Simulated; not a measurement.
# Zr2CCl2 MXene monolayer in a perpendicular field, part 2 of 2

Wanted: the out-of-plane response of the Zr2CCl2 MXene monolayer. A positive field points along +c.

Plane-wave DFT, PBE-D3(BJ), built-in PAW.

So far. Step 2 (Relaxing the slab): The lattice constant a goes from 3.289 to 3.410 Å.

## Step 3: Atoms held, field 0

A sawtooth potential applies the field, turning back in the middle of the vacuum. With the dipole correction the typed value is the field outside the slab. The induced dipole is small, so the SCF threshold is tight.

The cell differs from the one that the last finished run ended in (c 43.233 → 23.974 Å).

Input file input.yaml:

```yaml
crystal:
  lattice:
    - [3.4103857495, 0.0, 0.0]
    - [-1.7051928747, 2.9534806958, 0.0]
    - [0.0, 0.0, 23.9739746532]
  atoms:
    - { symbol: Cl, position: [0.3333333333, 0.6666666667, 0.3754070875] }
    - { symbol: Zr, position: [0.6666666667, 0.3333333333, 0.4500961892] }
    - { symbol: C, position: [0.0, 0.0, 0.5] }
    - { symbol: Zr, position: [0.3333333333, 0.6666666667, 0.5499038108] }
    - { symbol: Cl, position: [0.6666666667, 0.3333333333, 0.6245929125] }
kpoints:
  mp_grid: { grid: [18, 18, 1] }
  band_path:
    path: [[0, 0, 0], [0.5, 0, 0], [0.33333333, 0.33333333, 0], [0, 0, 0]]
    npoints: 16
hamiltonian:
  xc: pbe
  dispersion: d3bj
scf:
  occupations: { method: fermi_dirac, width: 0.02585 }
  convergence: { dr2_threshold: 1.0e-10 }
efield:
  axis: 3
  dipole_correction: true
  ramp_position: 0.97
  ramp_width: 0.06
  amplitude: 0
output:
  dos: { projected: true, e_range: [-6, 5] }
  write_potential: true
  write_density: true
  volumetric_format: npy
  elf: true
```

Launch:

```sh
dft run input.yaml --threads 2 --pin off --max-ram 3072MiB --backend cpu --events-out ev --progress --plain --runs-dir out
```

Numbers of over 12 decimals in the logs are rounded to 6 here.

The log of the run:

```text
[...]
Crystal: 5 atoms, lattice volume = 241.478 Å³
Basis set: ecut = 420 eV, 4701 PW (Γ)
Bands: 26, of which v1, the nominal top of the filled ones, is band 21 counted from 1 (20 counted from 0)
Symmetry: 6 space group operations
k-points: 37 of 324 (time reversal used)
[...]
SCF iter   1: F=—  HF=-10786.612446 eV  |F-HF|=—  |Δ(HF+E_count)|=         —  Δρ=2.23e-3  dr2=6.14e-2  ethr=1.77e-3  p=0.000 e·Å  D=1.67e-13 V/Å  ΔV_dip=-0.00 eV  dr2_dipole=2.47e-8  V_vac-E_F(+/−)=4.71/4.71 eV  ⟨swp⟩=8.1  Hψ=5140  notcnv=0
efield: sawtooth ramp at fractional position 0.9700 (set: `efield.ramp_position`, or a place that a band, a saddle search or an elastic batch's reference lends), width 0.0600; the density the first Hamiltonian is built on has a dipole p = 0.000 e·Å; the dipole correction subtracts the counter field D = 1.67e-13 V/Å, which shifts the + side's vacuum level by -0.00 eV against the − side's; the planar-averaged density in the ramp window peaks in size at 6.3e-6 e/Å³
[...]
SCF iter   2: F=—  HF=-10786.613988 eV  |F-HF|=—  |Δ(HF+E_count)|=   1.54e-3  Δρ=2.88e-3  dr2=4.34e-2  ethr=1.46e-4  p=-0.000 e·Å  D=-1.98e-5 V/Å  ΔV_dip=0.00 eV  dr2_dipole=1.44e-8  V_vac-E_F(+/−)=3.99/3.99 eV  ⟨swp⟩=3.1  Hψ=1989  notcnv=0  defer=18
[...]
SCF iter  10: F=-10786.604527 eV  HF=-10786.604527 eV  |F-HF|=3.82e-11  |Δ(HF+E_count)|=  7.28e-11  Δρ=7.66e-8  dr2=1.08e-11  ethr=1.00e-12  p=0.000 e·Å  D=1.79e-8 V/Å  ΔV_dip=-0.00 eV  dr2_dipole=2.91e-14  V_vac-E_F(+/−)=4.19/4.19 eV  ⟨swp⟩=6.7  Hψ=2889  notcnv=0
SCF 1 converged in 10 iterations: F = -10786.604527 eV  dr2 = 1.08e-11
[...]
NSCF: frozen V_eff on 49 k-points
efield: sawtooth ramp at fractional position 0.9700 (kept from the solve that this one continues, or follows in the run), width 0.0600; the density the first Hamiltonian is built on has a dipole p = 0.000 e·Å; the dipole correction subtracts the counter field D = 1.79e-8 V/Å, which shifts the + side's vacuum level by -0.00 eV against the − side's; the planar-averaged density in the ramp window peaks in size at 3.5e-7 e/Å³
WARN: The output density's exchange-correlation potential varies sharply where the density is thin. Do not read a vacuum level from v_tot or v_xc, or from such a field of the output density. On a cell that repeats whose density bears no net charge and no dipole along the vacuum's axis use v_es (v_loc + v_h of the components); under efield.dipole_correction with no amplitude use v_es + v_field, which holds any externa [...]
SCF converged after 10 iterations
Free energy (F): -10786.604527 eV
[...]
Internal energy: -10786.600099 eV  (E = F + TS)
E sigma→0 (E₀):  -10786.602313 eV
Entropy (-TS):   -0.004429 eV (-0.886 meV/atom)
Fermi energy:    1.595601 eV
Dipole field:    D = -0.000000 V/Å  (p = -0.000000 e·Å, saw-weighted, corrected)
Work function:   Φ+ = 4.1944 eV   Φ− = 4.1944 eV
Levels:          The Fermi level and band energies are counted from a zero that moves with the ramp; work functions are not
[...]
--- Band table (eV; the first three rows and the last of 37) ---
  k-point 0: bands = [... 17 lower, -2.1510, -1.1651, -1.1651, 1.5431, 1.5431, 2.0234, 3.7391, 3.7391, ... 1 higher]
  k-point 1: bands = [... 17 lower, -2.0996, -1.2958, -1.2005, 1.4531, 1.6107, 2.0491, 3.5831, 3.7454, ... 1 higher]
  k-point 2: bands = [... 17 lower, -2.0414, -1.5884, -1.2841, 1.1942, 1.8025, 2.1385, 3.4296, 3.7775, ... 1 higher]
  k-point 36: bands = [... 17 lower, -2.1723, -2.1723, -1.4579, 2.0668, 2.4847, 2.4847, 4.1587, 4.6359, ... 1 higher]
```

It took 25 s on 2 threads of Arm Neoverse V1, shared host; peak memory 0.58 GiB.

The column dr2 measures how far the density is from self-consistency, as an energy; F and HF (Harris–Foulkes) agree once it is small.

Numbers from this step:

- energy at zero smearing: -10786.6023 eV
- work function, upper face: 4.194 eV
- dipole along the normal: -2.55e-7 e·Å

Running mean over a fixed 2.5 Å (it still follows the layers) of the planar mean; the ramp of the sawtooth is left out. Table of electron's electrostatic potential energy less the Fermi level by z:

z (Å), electron's electrostatic potential energy less the Fermi level (eV) and a bar from the least value:
```
      3.0        4.2 ##############################
      3.5        4.2 ##############################
      4.0        4.2 ##############################
      4.5        4.2 ##############################
      5.0        4.2 ##############################
      5.5        4.2 ##############################
      6.0        4.2 ##############################
      6.5        4.1 ##############################
      7.0        3.8 #############################
      7.5        2.3 ##########################
      8.0       -0.2 ######################
      8.5       -2.2 ##################
      9.0       -4.2 ##############
      9.5       -7.5 ########
     10.0       -9.8 ###
     10.5      -10.0 ###
     11.0      -10.6 ##
     11.5      -11.2 
     12.0      -11.4 
     12.5      -11.2 
     13.0      -10.5 ##
     13.5      -10.0 ###
     14.0       -9.8 ###
     14.5       -7.3 ########
     15.0       -4.1 ##############
     15.5       -2.1 ##################
     16.0       -0.1 ######################
     16.5        2.4 ##########################
     17.0        3.8 #############################
     17.5        4.1 ##############################
     18.0        4.2 ##############################
     18.5        4.2 ##############################
     19.0        4.2 ##############################
     19.5        4.2 ##############################
     20.0        4.2 ##############################
     20.5        4.2 ##############################
     21.0        4.2 ##############################
```

The density of states has structure finer than the step of the table below, so its rows give means over 0.25 eV, whole bins alone (the curve runs from -6 to 1.83 eV). Peaks (eV: height): -5.920: 10.4, -5.530: 10.4, -5.450: 9.88, -4.590: 12.1, -4.540: 9.23, -3.600: 14.2, -3.080: 9.86.

The density of states by energy, zero at the Fermi level; means over each step:

energy (eV), density of states (states/eV a cell) and a bar:
```
    -5.75        5.3 ##################
    -5.50        8.6 ##############################
    -5.25        2.7 #########
    -5.00        3.5 ############
    -4.75        5.1 ##################
    -4.50        5.2 ##################
    -4.25        1.5 #####
    -4.00        2.5 #########
    -3.75        4.1 ##############
    -3.50        6.4 ######################
    -3.25        5.0 #################
    -3.00        5.0 #################
    -2.75        0.4 #
    -2.50        0.0 
    -2.25        0.1 
    -2.00        0.7 ##
    -1.75        0.8 ###
    -1.50        0.9 ###
    -1.25        1.0 ####
    -1.00        1.2 ####
    -0.75        1.4 #####
    -0.50        0.9 ###
    -0.25        0.6 ##
     0.00        1.4 #####
     0.25        1.6 ######
     0.50        1.5 #####
     0.75        1.6 #####
     1.00        1.2 ####
     1.25        1.1 ####
     1.50        1.2 ####
```

Projected DOS per atom over height of the atomic layer and energy from the Fermi level. Layers: Cl Zr C Zr Cl from below.

Values in states/eV, 22 rows by 5 columns, each cell a mean:
```
0.07 0.61 0.06 0.61 0.07
0.05 0.47 0.05 0.47 0.05
0.06 0.56 0.06 0.56 0.06
0.06 0.64 0.05 0.64 0.06
0.07 0.80 0.05 0.80 0.07
0.03 0.33 0.03 0.33 0.03
0.04 0.34 0.06 0.34 0.04
0.07 0.56 0.10 0.56 0.07
0.05 0.43 0.08 0.43 0.05
0.04 0.36 0.06 0.36 0.04
0.03 0.31 0.04 0.31 0.03
0.00 0.07 0.00 0.07 0.00
0.02 0.01 0.03 0.01 0.02
0.32 0.79 2.34 0.79 0.32
0.25 1.07 2.56 1.07 0.25
0.62 0.89 2.09 0.89 0.62
0.42 0.30 0.74 0.30 0.42
1.25 0.25 0.14 0.25 1.25
2.18 0.39 0.19 0.39 2.18
1.20 0.17 0.07 0.17 1.20
3.06 0.56 0.21 0.56 3.06
2.08 0.46 0.27 0.46 2.08
```
Columns: height of the atomic layer (Å) from 9 to 15.0 (not evenly spaced); rows upwards: energy from the Fermi level (eV) from -5.96 to 1.78.

The electronic bands at the labelled points (eV, zero at the Fermi level):

| point | band 18 | band 19 | band 20 | band 21 | band 22 | band 23 | band 24 | band 25 |
| --- | --- | --- | --- | --- | --- | --- | --- | --- |
| Γ | -3.75 | -2.76 | -2.76 | -0.05 | -0.05 | 0.43 | 2.14 | 2.14 |
| halfway | -3.59 | -3.51 | -3.00 | -1.34 | 0.96 | 1.08 | 1.91 | 2.34 |
| M | -4.03 | -3.05 | -2.83 | -2.23 | 2.15 | 2.80 | 3.04 | 3.15 |
| halfway | -3.95 | -3.46 | -3.05 | -1.12 | 1.61 | 2.17 | 2.40 | 3.16 |
| K | -3.77 | -3.77 | -3.05 | 0.47 | 0.89 | 0.89 | 2.56 | 3.04 |
| halfway | -3.63 | -3.50 | -3.29 | -0.79 | -0.06 | 1.79 | 2.31 | 2.42 |
| Γ | -3.75 | -2.76 | -2.76 | -0.05 | -0.05 | 0.43 | 2.14 | 2.14 |

Valence density in the ca plane at fractional y = 0.333, with atoms of Zr and Cl within 0.2 Å of it. It is the smooth field of the valence electrons, not physical close to the nuclei.

Ten steps, logarithmic in the rise over the least value, from '0' (0.0 e/Å³) to '9' (3.9 e/Å³), each cell a mean:
```
00000000000000000123334677644443345666431000
00000000000000000112235899864333346888642000
00000000000000000011236999974333357747752000
00000000000000000011236999964333357878742000
00000000000000000122335788754333346777631000
00000000000000001234443455544444434555321000
00000000000000001245554334455555533332110000
00000000000000001245554333455556543222100000
00000000000000001234543344455555433443210000
```
Columns run along c (16.0 Å, from fractional 0.08 to 0.75 of the cell), rows up along a (3.4 Å). Atoms in or near the plane, at fractional coordinates: Zr at (0.45, 0.67), Cl at (0.62, 0.67).

ELF in the ca plane at fractional y = 0.333, with atoms of Zr and Cl within 0.2 Å of it. It is the smooth field of the valence electrons, not physical close to the nuclei.

Ten even steps from '0' (0.00) to '9' (0.89), each cell a mean:
```
00000000000000000245531365324321127999874100
00000000000000000001103888732331169989986310
00000000000000000000005833851332278637997410
00000000000000000000005865841332279768997310
00000000000000000122212688522321148999985200
00000000000000001467751122235321115888752000
00000000000000013688874112576322211232100000
00000000000000014689985213676323310100000000
00000000000000012578863111356322112566421000
```
Columns run along c (16.0 Å, from fractional 0.08 to 0.75 of the cell), rows up along a (3.4 Å). Atoms in or near the plane, at fractional coordinates: Zr at (0.45, 0.67), Cl at (0.62, 0.67).

Electrostatic potential energy in the ca plane at fractional y = 0.333, with atoms of Zr and Cl within 0.2 Å of it. With pseudopotentials it is smooth inside the atoms' cores, unlike the true potential.

Values in eV, 5 rows by 16 columns, each cell a mean:
```
  6   6   6   6   6   6   5   1 -21 -27   0  -1  -7 -20   3   6
  6   6   6   6   6   6   5   0 -38 -46  -2   2 -21 -46   0   6
  6   6   6   6   6   6   5   1 -22 -29   0   0  -8 -23   3   6
  6   6   6   6   6   6   4   0  -1  -1  -1  -8  -1   3   5   6
  6   6   6   6   6   6   3   0  -1  -1  -1  -9  -1   3   5   6
```
Columns run along c (16.0 Å, from fractional 0.08 to 0.75 of the cell; values clipped at the 3rd and 97th percentile), rows up along a (3.4 Å). Atoms in or near the plane, at fractional coordinates: Zr at (0.45, 0.67), Cl at (0.62, 0.67).

The work function of the upper face is 4.19 eV.

## Step 4: Single point, field 0.1 V/Å

input.yaml: that of step 3 with these lines changed.

```diff
@@ -27,5 +27,4 @@
   ramp_width: 0.06
-  amplitude: 0
+  amplitude: 0.1
 output:
-  dos: { projected: true, e_range: [-6, 5] }
   write_potential: true
@@ -33,2 +32 @@
   volumetric_format: npy
-  elf: true
```

The log of the run:

```text
[...]
Crystal: 5 atoms, lattice volume = 241.478 Å³
Basis set: ecut = 420 eV, 4701 PW (Γ)
Bands: 26, of which v1, the nominal top of the filled ones, is band 21 counted from 1 (20 counted from 0)
Symmetry: 6 space group operations
k-points: 37 of 324 (time reversal used)
[...]
k-point 0: bands = [... 17 lower, -2.1511, -1.1652, -1.1652, 1.5428, 1.5428, 2.0230, 3.7389, 3.7389, ... 1 higher]
  k-point 1: bands = [... 17 lower, -2.0996, -1.2959, -1.2006, 1.4528, 1.6104, 2.0488, 3.5827, 3.7451, ... 1 higher]
  k-point 2: bands = [... 17 lower, -2.0414, -1.5886, -1.2842, 1.1939, 1.8023, 2.1381, 3.4289, 3.7772, ... 1 higher]
  k-point 36: bands = [... 17 lower, -2.1742, -2.1710, -1.4581, 2.0664, 2.4811, 2.4877, 4.1584, 4.6351, ... 1 higher]
[key lines of the parts left out:]
SCF converged after 16 iterations
Free energy (F): -10786.606526 eV
Fermi energy:    1.595301 eV
Dipole field:    D = 0.029960 V/Å  (p = 0.039982 e·Å, saw-weighted, corrected)
```

Elapsed: 33 s, on 2 threads; peak memory 0.57 GiB; 66 s of CPU time.

The dipole is 0.0400 e·Å.

## Step 5: Single point, field -0.1 V/Å

input.yaml: that of step 4 with these lines changed.

```diff
@@ -27,3 +27,3 @@
   ramp_width: 0.06
-  amplitude: 0.1
+  amplitude: -0.1
 output:
```

The log of the run:

```text
[...]
Crystal: 5 atoms, lattice volume = 241.478 Å³
Basis set: ecut = 420 eV, 4701 PW (Γ)
Bands: 26, of which v1, the nominal top of the filled ones, is band 21 counted from 1 (20 counted from 0)
Symmetry: 6 space group operations
k-points: 37 of 324 (time reversal used)
[...]
k-point 0: bands = [... 17 lower, -2.1511, -1.1652, -1.1652, 1.5428, 1.5428, 2.0230, 3.7389, 3.7389, ... 1 higher]
  k-point 1: bands = [... 17 lower, -2.0996, -1.2959, -1.2006, 1.4528, 1.6104, 2.0488, 3.5827, 3.7451, ... 1 higher]
  k-point 2: bands = [... 17 lower, -2.0414, -1.5886, -1.2842, 1.1939, 1.8023, 2.1381, 3.4289, 3.7772, ... 1 higher]
  k-point 36: bands = [... 17 lower, -2.1742, -2.1710, -1.4581, 2.0664, 2.4811, 2.4877, 4.1584, 4.6351, ... 1 higher]
[key lines of the parts left out:]
SCF converged after 16 iterations
Free energy (F): -10786.606526 eV
Fermi energy:    1.595301 eV
Dipole field:    D = -0.029961 V/Å  (p = -0.039983 e·Å, saw-weighted, corrected)
```

It took 33 s on 2 threads; peak memory 0.57 GiB.

The dipole is -0.0400 e·Å.

## Step 6: Response, atoms held

This step: plane-wave DFT, PBE-D3(BJ), built-in PAW; response to a field along the normal, atoms held.

The dipoles give the slope, and the difference of two potentials shows where the field is screened.

This step gave:

* equivalent conductor thickness p/(ε₀AE): 7.183 Å
* distance between the outer atoms: 5.974 Å

Dipole of the cell against applied field:

| applied field (V/Å) | dipole of the cell (e·Å) |
| --- | --- |
| -0.1000 | -0.0400 |
| 0.0000 | -2.6e-7 |
| 0.1000 | 0.0400 |

Local field over the applied field, running mean. From the potentials at -0.1 and 0.1 V/Å; running mean over 2.5 Å. The local field over applied field by z:

| z (Å) | local field over applied field |
| --- | --- |
| 4.5 | 1.000 |
| 5.0 | 0.999 |
| 5.5 | 0.995 |
| 6.0 | 0.984 |
| 6.5 | 0.952 |
| 7.0 | 0.871 |
| 7.5 | 0.732 |
| 8.0 | 0.562 |
| 8.5 | 0.395 |
| 9.0 | 0.263 |
| 9.5 | 0.176 |
| 10.0 | 0.127 |
| 10.5 | 0.101 |
| 11.0 | 0.0794 |
| 11.5 | 0.0454 |
| 12.0 | 0.0243 |
| 12.5 | 0.0473 |
| 13.0 | 0.0809 |
| 13.5 | 0.102 |
| 14.0 | 0.129 |
| 14.5 | 0.179 |
| 15.0 | 0.269 |
| 15.5 | 0.403 |
| 16.0 | 0.571 |
| 16.5 | 0.740 |
| 17.0 | 0.877 |
| 17.5 | 0.954 |
| 18.0 | 0.985 |
| 18.5 | 0.995 |
| 19.0 | 0.999 |
| 19.5 | 1.000 |

Electrons, planar mean, per unit field. The induced electron density by z:

| z (Å) | induced electron density (e/Å³ per V/Å) |
| --- | --- |
| 4.14 | 6.2e-7 |
| 4.59 | 1.8e-6 |
| 5.03 | 5.7e-6 |
| 5.48 | 1.7e-5 |
| 5.77 | 3.6e-5 |
| 6.22 | 1.1e-4 |
| 6.66 | 3.1e-4 |
| 7.10 | 8.1e-4 |
| 7.55 | 0.00194 |
| 7.99 | 0.00351 |
| 8.44 | 0.00306 |
| 8.88 | 0.00136 |
| 9.18 | 4.9e-4 |
| 9.62 | -8.6e-4 |
| 10.06 | -5.8e-4 |
| 10.51 | 0.00114 |
| 10.95 | 0.00118 |
| 11.39 | 2.1e-4 |
| 11.84 | 3.2e-5 |
| 12.13 | -3.2e-5 |
| 12.58 | -2.1e-4 |
| 13.02 | -0.00118 |
| 13.47 | -0.00114 |
| 13.91 | 5.8e-4 |
| 14.35 | 8.6e-4 |
| 14.80 | -4.9e-4 |
| 15.09 | -0.00136 |
| 15.54 | -0.00306 |
| 15.98 | -0.00351 |
| 16.43 | -0.00194 |
| 16.87 | -8.1e-4 |
| 17.31 | -3.1e-4 |
| 17.76 | -1.1e-4 |
| 18.20 | -3.6e-5 |
| 18.50 | -1.7e-5 |
| 18.94 | -5.7e-6 |
| 19.39 | -1.8e-6 |
| 19.83 | -6.2e-7 |

By hand: between -0.1 and 0.1 V/Å the dipole changes by 0.07996 e·Å, a slope of 0.3998 e·Å²/V. A perfect conductor of thickness t has p = ε₀AEt, so t = 180.95 × 0.3998 / 10.073 = 7.18 Å (e/ε₀ = 180.95 V·Å, A in Å²).

The induced dipole is that of a conductor 7.18 Å thick.

## Step 7: Outcome

| Property | Result |
| --- | --- |
| gap without field | none |
| work function, upper face | 4.19 eV |
| equivalent conductor thickness, atoms held | 7.18 Å |

The induced dipole equals that of a perfect conductor 7.18 Å thick, while the outer atoms lie 5.97 Å apart. There is no gap over 0.03 eV, with or without the field. The main runs have no spin polarisation; a magnetic state could lie lower and would change these results. Spin-orbit coupling is left out. The MXene's terminations sit over the metal atoms of its far layer; the site over carbon or nitrogen, which some compounds prefer, was not run.

[Logs are printed without paths, hosts, clocks, repeated set-up lines and the standing remarks that a program may print on its own settings, such as how far it seeks lower states.]

[Hosts, paths, dates, database ids (printed as entryN), source tags and the programs' standing remarks are cut or masked in the printed files.]

[Maps of the electrostatic potential energy from the program leave out the sawtooth potential of an applied field or a dipole correction, so their vacuum need not be flat; planar profiles and work functions include it.]

[The density of states shown here was stored with 400 of the rows of the run's finer table, so its peaks can read low, often by over a quarter, or be missed, and its means over a window can be off by a tenth or more.]
